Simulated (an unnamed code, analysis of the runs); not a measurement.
# From contact to tunnelling in a linear Si chain, part 4 of 4

Wanted: the passage from contact to tunnelling in a linear Si chain.

unnamed code; DFT PBE, plane waves, PAW; relaxation of a chain's period (the session's first sound run).

So far, conductance of the junction (G₀): step 4 (transmission between the leads, stretch of the bond -0.2 Å) 2.88; step 9 (stretch of the bond 1.8 Å) 0.174; step 11 (stretch of the bond 2.5 Å) 0.0324; step 12 (stretch of the bond 3.3 Å) 0.00480; step 13 (stretch of the bond 4.2 Å) 5.7e-4.

### Step 14. Comparing the runs

Times are for 4 threads of Arm Neoverse V1, shared host. Results by setting:

| no. | stretch of the bond (Å) | conductance at 300 K (G₀) | time | memory (GiB) |
| --- | --- | --- | --- | --- |
| 1 | -0.2 | 2.880 | 37 s | 2.1 |
| 2 | 0.3 | 2.711 | 28 s | 2.2 |
| 3 | 0.7 | 1.750 | 34 s | 2.2 |
| 4 | 1.2 | 0.6908 | 34 s | 2.2 |
| 5 | 1.8 | 0.1745 | 35 s | 2.2 |
| 6 | 2.5 | 0.03243 | 34 s | 2.3 |
| 7 | 3.3 | 0.004797 | 35 s | 2.3 |
| 8 | 4.2 | 5.70e-4 | 36 s | 2.4 |

The runs together. Transmission against energy, zero at the Fermi level:

| energy (eV) | -0.2 | 0.3 | 1.2 | 1.8 | 3.3 | 4.2 |
| --- | --- | --- | --- | --- | --- | --- |
| -2.000 | 0 | 0 | 0 | 0 | 0 | 0 |
| -1.790 | 0 | 0 | 0 | 0 | 0 | 0 |
| -1.615 | 0 | 0 | 0 | 0 | 0 | 0 |
| -1.405 | 0 | 0 | 0 | 0 | 0 | 0 |
| -1.195 | 0.921 | 0.449 | 0.0149 | 0.00237 | 2.7e-5 | 1.8e-6 |
| -0.985 | 2.43 | 1.63 | 0.111 | 0.0249 | 5.9e-4 | 6.1e-5 |
| -0.810 | 2.64 | 2.15 | 0.212 | 0.0482 | 0.00118 | 1.3e-4 |
| -0.600 | 2.76 | 2.40 | 0.312 | 0.0730 | 0.00189 | 2.1e-4 |
| -0.390 | 2.83 | 2.59 | 0.454 | 0.107 | 0.00279 | 3.2e-4 |
| -0.215 | 2.87 | 2.68 | 0.606 | 0.147 | 0.00379 | 4.3e-4 |
| -0.005 | 2.88 | 2.71 | 0.694 | 0.175 | 0.00479 | 5.7e-4 |
| 0.205 | 2.88 | 2.70 | 0.662 | 0.173 | 0.00534 | 6.8e-4 |
| 0.415 | 2.86 | 2.67 | 0.620 | 0.168 | 0.00592 | 8.1e-4 |
| 0.590 | 2.85 | 2.65 | 0.606 | 0.169 | 0.00660 | 9.6e-4 |
| 0.800 | 2.84 | 2.63 | 0.608 | 0.177 | 0.00771 | 0.00119 |
| 1.010 | 2.84 | 2.63 | 0.624 | 0.189 | 0.00917 | 0.00151 |
| 1.185 | 2.84 | 2.63 | 0.645 | 0.202 | 0.0107 | 0.00185 |
| 1.395 | 2.85 | 2.65 | 0.679 | 0.221 | 0.0130 | 0.00241 |
| 1.605 | 2.85 | 2.66 | 0.719 | 0.243 | 0.0160 | 0.00316 |
| 1.815 | 2.86 | 2.67 | 0.762 | 0.267 | 0.0197 | 0.00418 |

### Step 15. Fit

This step: exponential fit of the tunnelling conductance (analysis of the runs above).

A straight line through the logarithm tests for exponential decay.

Conductance of the junction against stretch of one bond:

| stretch of one bond (Å) | conductance of the junction (G₀) |
| --- | --- |
| 1.800 | 0.174 |
| 2.500 | 0.0324 |
| 3.300 | 0.00480 |
| 4.200 | 5.7e-4 |

Least-squares line through the logarithm of the conductance of the junction (ln values against stretch of one bond). The fit:

| slope | intercept | r.m.s. residual | points |
| --- | --- | --- | --- |
| -2.385 | 2.539 | 0.007461 | 4 |

By hand, from the two widest gaps: β = ln(0.00480 / 5.7e-4) / 0.9 Å = 2.37 per Å. With G ∝ exp(−2κd), κ = 1.183 Å⁻¹, and a flat barrier of ħ²κ²/2m = 3.81 eV·Å² × κ² = 5.34 eV would give it.

### Step 16. A repeat with changed settings

This step: DFT PBE, plane waves, PAW; transmission of a junction in a chain; changed: output.transmission.temperature = 150.0, output.transmission.reduced_basis = false (unnamed code).

The atoms of the transmission run (1.2 Å) are kept and the input is varied, to see whether the result depends on it.

Contents of input.yaml:

```yaml
crystal:
  lattice:
    - [7.5, 0.0, 0.0]
    - [0.0, 7.5, 0.0]
    - [0.0, 0.0, 34.5653665572]
  atoms:
    - { symbol: Si, position: [0.5, 0.5, 0.0] }
    - { symbol: Si, position: [0.5, 0.5, 0.064352211] }
    - { symbol: Si, position: [0.5, 0.5, 0.128704422] }
    - { symbol: Si, position: [0.5, 0.5, 0.193056634] }
    - { symbol: Si, position: [0.5, 0.5, 0.257408845] }
    - { symbol: Si, position: [0.5, 0.5, 0.321761056] }
    - { symbol: Si, position: [0.5, 0.5, 0.386113267] }
    - { symbol: Si, position: [0.5, 0.5, 0.48518231] }
    - { symbol: Si, position: [0.5, 0.5, 0.549534521] }
    - { symbol: Si, position: [0.5, 0.5, 0.613886733] }
    - { symbol: Si, position: [0.5, 0.5, 0.678238944] }
    - { symbol: Si, position: [0.5, 0.5, 0.742591155] }
    - { symbol: Si, position: [0.5, 0.5, 0.806943366] }
    - { symbol: Si, position: [0.5, 0.5, 0.871295578] }
    - { symbol: Si, position: [0.5, 0.5, 0.935647789] }
kpoints:
  mp_grid: { grid: [1, 1, 4] }
scf:
  occupations: { method: fermi_dirac, width: 0.05 }
hamiltonian:
  xc: pbe
output:
  transmission:
    e_range: [-2, 2]
    de: 0.035
    kmesh: [1, 1]
    reduced_basis: false
    leads: [[14, 0]]
    temperature: 150.0
  dos: { projected: true, e_range: [-4, 3] }
  write_potential: true
  write_density: true
  volumetric_format: npy
```

Started as:

```sh
$ dft run input.yaml --threads 4 --pin off --max-ram 8192MiB --backend cpu --events-out ev --progress --plain --runs-dir out
```

Numbers of over 12 decimals in the logs are rounded to 6 here.

The program printed:

```text
[...]
Crystal: 15 atoms, lattice volume = 1944.302 Å³
Basis set: ecut = 420 eV, 38051 PW (Γ)
Bands: 45, of which v1, the nominal top of the filled ones, is band 30 counted from 1 (29 counted from 0)
Symmetry: 16 space group operations
[...]
k-points: 3 of 4
[...]
SCF iter   1: F=—  HF=-9506.102981 eV  |F-HF|=—  |Δ(HF+E_count)|=         —  Δρ=4.34e-3  dr2=2.64e0  ethr=1.77e-3  ⟨swp⟩=7.7  Hψ=706  notcnv=0  defer=1
[...]
SCF iter  11: F=-9506.002154 eV  HF=-9506.002155 eV  |F-HF|=3.13e-8  |Δ(HF+E_count)|=   1.72e-8  Δρ=5.87e-7  dr2=4.04e-8  ethr=1.67e-10  ⟨swp⟩=18.3  Hψ=432  notcnv=0
SCF 1 converged in 11 iterations: F = -9506.002154 eV  dr2 = 4.04e-8
[...]
transmission: 11 of 53 steps passed
transmission: 19 of 53 steps passed
[...]
transmission: 53 of 53 steps passed
[...]
SCF converged after 11 iterations
Free energy (F): -9506.002154 eV
[...]
Internal energy: -9505.841392 eV  (E = F + TS)
E sigma→0 (E₀):  -9505.921773 eV
Entropy (-TS):   -0.160762 eV (-10.717 meV/atom)
Fermi energy:    -3.293568 eV
[...]
--- Band table (eV) ---
  k-point 0: bands = [... 26 lower, -3.9225, -3.5480, -3.5480, -3.3197, -3.3197, -3.0559, -2.8053, -2.8053, ... 11 higher]
  k-point 1: bands = [... 26 lower, -3.8982, -3.5918, -3.5918, -3.2645, -3.2645, -3.2042, -2.8666, -2.8666, ... 11 higher]
  k-point 2: bands = [... 26 lower, -3.8720, -3.6311, -3.6311, -3.3430, -3.2083, -3.2083, -2.9284, -2.9284, ... 11 higher]
--- Transmission ---
  basis      : 497 plane waves across, 53 finite elements along
  points     : 1, standing for a mesh of 1 x 1
[...]
channels       : 3.000000e0 a spin
    conductance    : none, the energies end too early or step too widely for 150 K: set another output.transmission.e_range or a lower de, or, where they end at an eighth of basis.ecutwfc, a higher one
  junction   : crystal 0 to crystal 0, -1.81 to 30.53 Å
    transmission   : 6.937445e-1 a spin
[...]
```

Run time: 5.8 min. Hardware: 4 threads of Arm Neoverse V1, shared host; peak memory 3.3 GiB.

This step gave:

- energy at zero smearing: -9505.9218 eV
- transmission at the energy nearest the Fermi level, one spin: 0.6937
- step of the lead's Hamiltonian: 17.6 meV

Transmission, one spin against energy, zero at the Fermi level:

| energy (eV) | transmission, one spin |
| --- | --- |
| -2.000 | 0 |
| -1.790 | 0 |
| -1.615 | 0 |
| -1.405 | 0 |
| -1.195 | 0.0149 |
| -0.985 | 0.111 |
| -0.810 | 0.212 |
| -0.600 | 0.312 |
| -0.390 | 0.454 |
| -0.215 | 0.606 |
| -0.005 | 0.694 |
| 0.205 | 0.662 |
| 0.415 | 0.620 |
| 0.590 | 0.606 |
| 0.800 | 0.608 |
| 1.010 | 0.624 |
| 1.185 | 0.645 |
| 1.395 | 0.679 |
| 1.605 | 0.719 |
| 1.815 | 0.762 |

It took 5.8 min against 34 s for the run it varies; the program gives no conductance for this window, step and temperature, so that result is lost.

The transmission at the energy nearest the Fermi level, one spin, channels at the energy nearest the Fermi level, one spin and step of the lead's Hamiltonian stay within 0.2 % plus 0.001 of the run it varies.

### Step 17. A varied input

This step: DFT PBE, plane waves, PAW; transmission of a junction in a chain; changed: kpoints.mp_grid.grid = [1, 1, 2], scf.mixing.preconditioner = "none" (unnamed code).

The atoms of the transmission run (1.2 Å) are kept and the input is varied, to see whether the result depends on it.

Edit input.yaml of step 16 so:

```diff
@@ -22,5 +22,6 @@
 kpoints:
-  mp_grid: { grid: [1, 1, 4] }
+  mp_grid: { grid: [1, 1, 2] }
 scf:
   occupations: { method: fermi_dirac, width: 0.05 }
+  mixing: { preconditioner: none }
 hamiltonian:
@@ -32,5 +33,4 @@
     kmesh: [1, 1]
-    reduced_basis: false
+    reduced_basis: true
     leads: [[14, 0]]
-    temperature: 150.0
   dos: { projected: true, e_range: [-4, 3] }
```

The program printed:

```text
[...]
Crystal: 15 atoms, lattice volume = 1944.302 Å³
Basis set: ecut = 420 eV, 38051 PW (Γ)
Bands: 45, of which v1, the nominal top of the filled ones, is band 30 counted from 1 (29 counted from 0)
Symmetry: 16 space group operations
[...]
k-points: 2
[...]
SCF iter   1: F=—  HF=-9506.123012 eV  |F-HF|=—  |Δ(HF+E_count)|=         —  Δρ=4.35e-3  dr2=2.78e0  ethr=1.77e-3  ⟨swp⟩=8.5  Hψ=487  notcnv=0
[...]
SCF iter  17: F=-9506.020921 eV  HF=-9506.020921 eV  |F-HF|=4.05e-8  |Δ(HF+E_count)|=   1.27e-9  Δρ=1.02e-6  dr2=7.54e-8  ethr=1.67e-10  ⟨swp⟩=15.0  Hψ=314  notcnv=0
SCF 1 converged in 17 iterations: F = -9506.020921 eV  dr2 = 7.54e-8
[...]
transmission: 43 of 258 steps passed
transmission: 86 of 258 steps passed
[...]
transmission: 258 of 258 steps passed
[...]
SCF converged after 17 iterations
Free energy (F): -9506.020921 eV
[...]
Internal energy: -9505.874298 eV  (E = F + TS)
E sigma→0 (E₀):  -9505.947610 eV
Entropy (-TS):   -0.146623 eV (-9.775 meV/atom)
Fermi energy:    -3.302166 eV
[...]
--- Band table (eV) ---
  k-point 0: bands = [... 26 lower, -3.9161, -3.5411, -3.5411, -3.3149, -3.3149, -3.0440, -2.7982, -2.7982, ... 11 higher]
  k-point 1: bands = [... 26 lower, -3.8653, -3.6248, -3.6248, -3.3311, -3.2038, -3.2038, -2.9206, -2.9206, ... 11 higher]
--- Transmission ---
  basis      : 497 plane waves across, 43 finite elements along
  points     : 1, standing for a mesh of 1 x 1
[...]
filled         : 10.8 meV over the level at which it is neutral
    channels       : 3.000000e0 a spin
[...]
junction   : crystal 0 to crystal 0, -1.81 to 30.53 Å
    transmission   : 6.929170e-1 a spin
[...]
conductance    : 9.4992e13 S/m² at 300 K (9.4964e13 on every other energy)
[...]
resistance     : 8.1073e-3 Ω µm² beyond half of each lead's own
```

It took 29 s on 4 threads; peak memory 1.6 GiB.

Residual by cycle:

cycle, log10 residual and a bar from the least value:
```
        1        0.4 #######################
        2        2.9 ##############################
        4       -0.4 ####################
        5       -0.8 ###################
        7       -2.0 ###############
        8       -2.3 ##############
       10       -4.2 #########
       11       -4.3 ########
       13       -4.0 #########
       14       -4.8 #######
       16       -6.6 #
       17       -7.1
```

The run finished with changed settings (kpoints.mp_grid.grid = [1, 1, 2] and scf.mixing.preconditioner = "none"); it serves as a test.

### Step 18. Summary of results

| Quantity | Value |
| --- | --- |
| conductance, bond stretched by -0.2 Å | 2.88 G₀ |
| conductance, bond stretched by 0.3 Å | 2.71 G₀ |
| conductance, bond stretched by 0.7 Å | 1.75 G₀ |
| conductance, bond stretched by 1.2 Å | 0.691 G₀ |
| conductance, bond stretched by 1.8 Å | 0.174 G₀ |
| conductance, bond stretched by 2.5 Å | 0.0324 G₀ |
| conductance, bond stretched by 3.3 Å | 0.00480 G₀ |
| conductance, bond stretched by 4.2 Å | 5.7e-4 G₀ |
| mean slope of −ln G over the 4 widest gaps | 2.38 per Å, one decade in 0.97 Å |

What this shows: The conductance falls from 2.88 G₀ to 5.7e-4 G₀ as the bond goes from -0.2 to 4.2 Å of stretch. If the last points tunnel through a flat barrier, the slope of 2.38 per Å, fitted over the 4 widest gaps, answers to an apparent barrier of 5.4 eV; this is no work function, since the chain's confinement and orbital character enter. The other bonds were kept at the relaxed length, so the jump to contact of a real chain is absent. Transport is coherent and elastic here: the atoms are frozen, so scattering by vibrations plays no part. The lead's cell of one atom keeps the chain straight and evenly spaced; a zigzag or dimerised form may lie lower.

[Logs are printed without paths, hosts, clocks, repeated set-up lines and the standing remarks that a program may print on its own settings, such as how far it seeks lower states.]

[Hosts, paths, dates, database ids (printed as entryN), source tags and the programs' standing remarks are cut or masked in the printed files.]
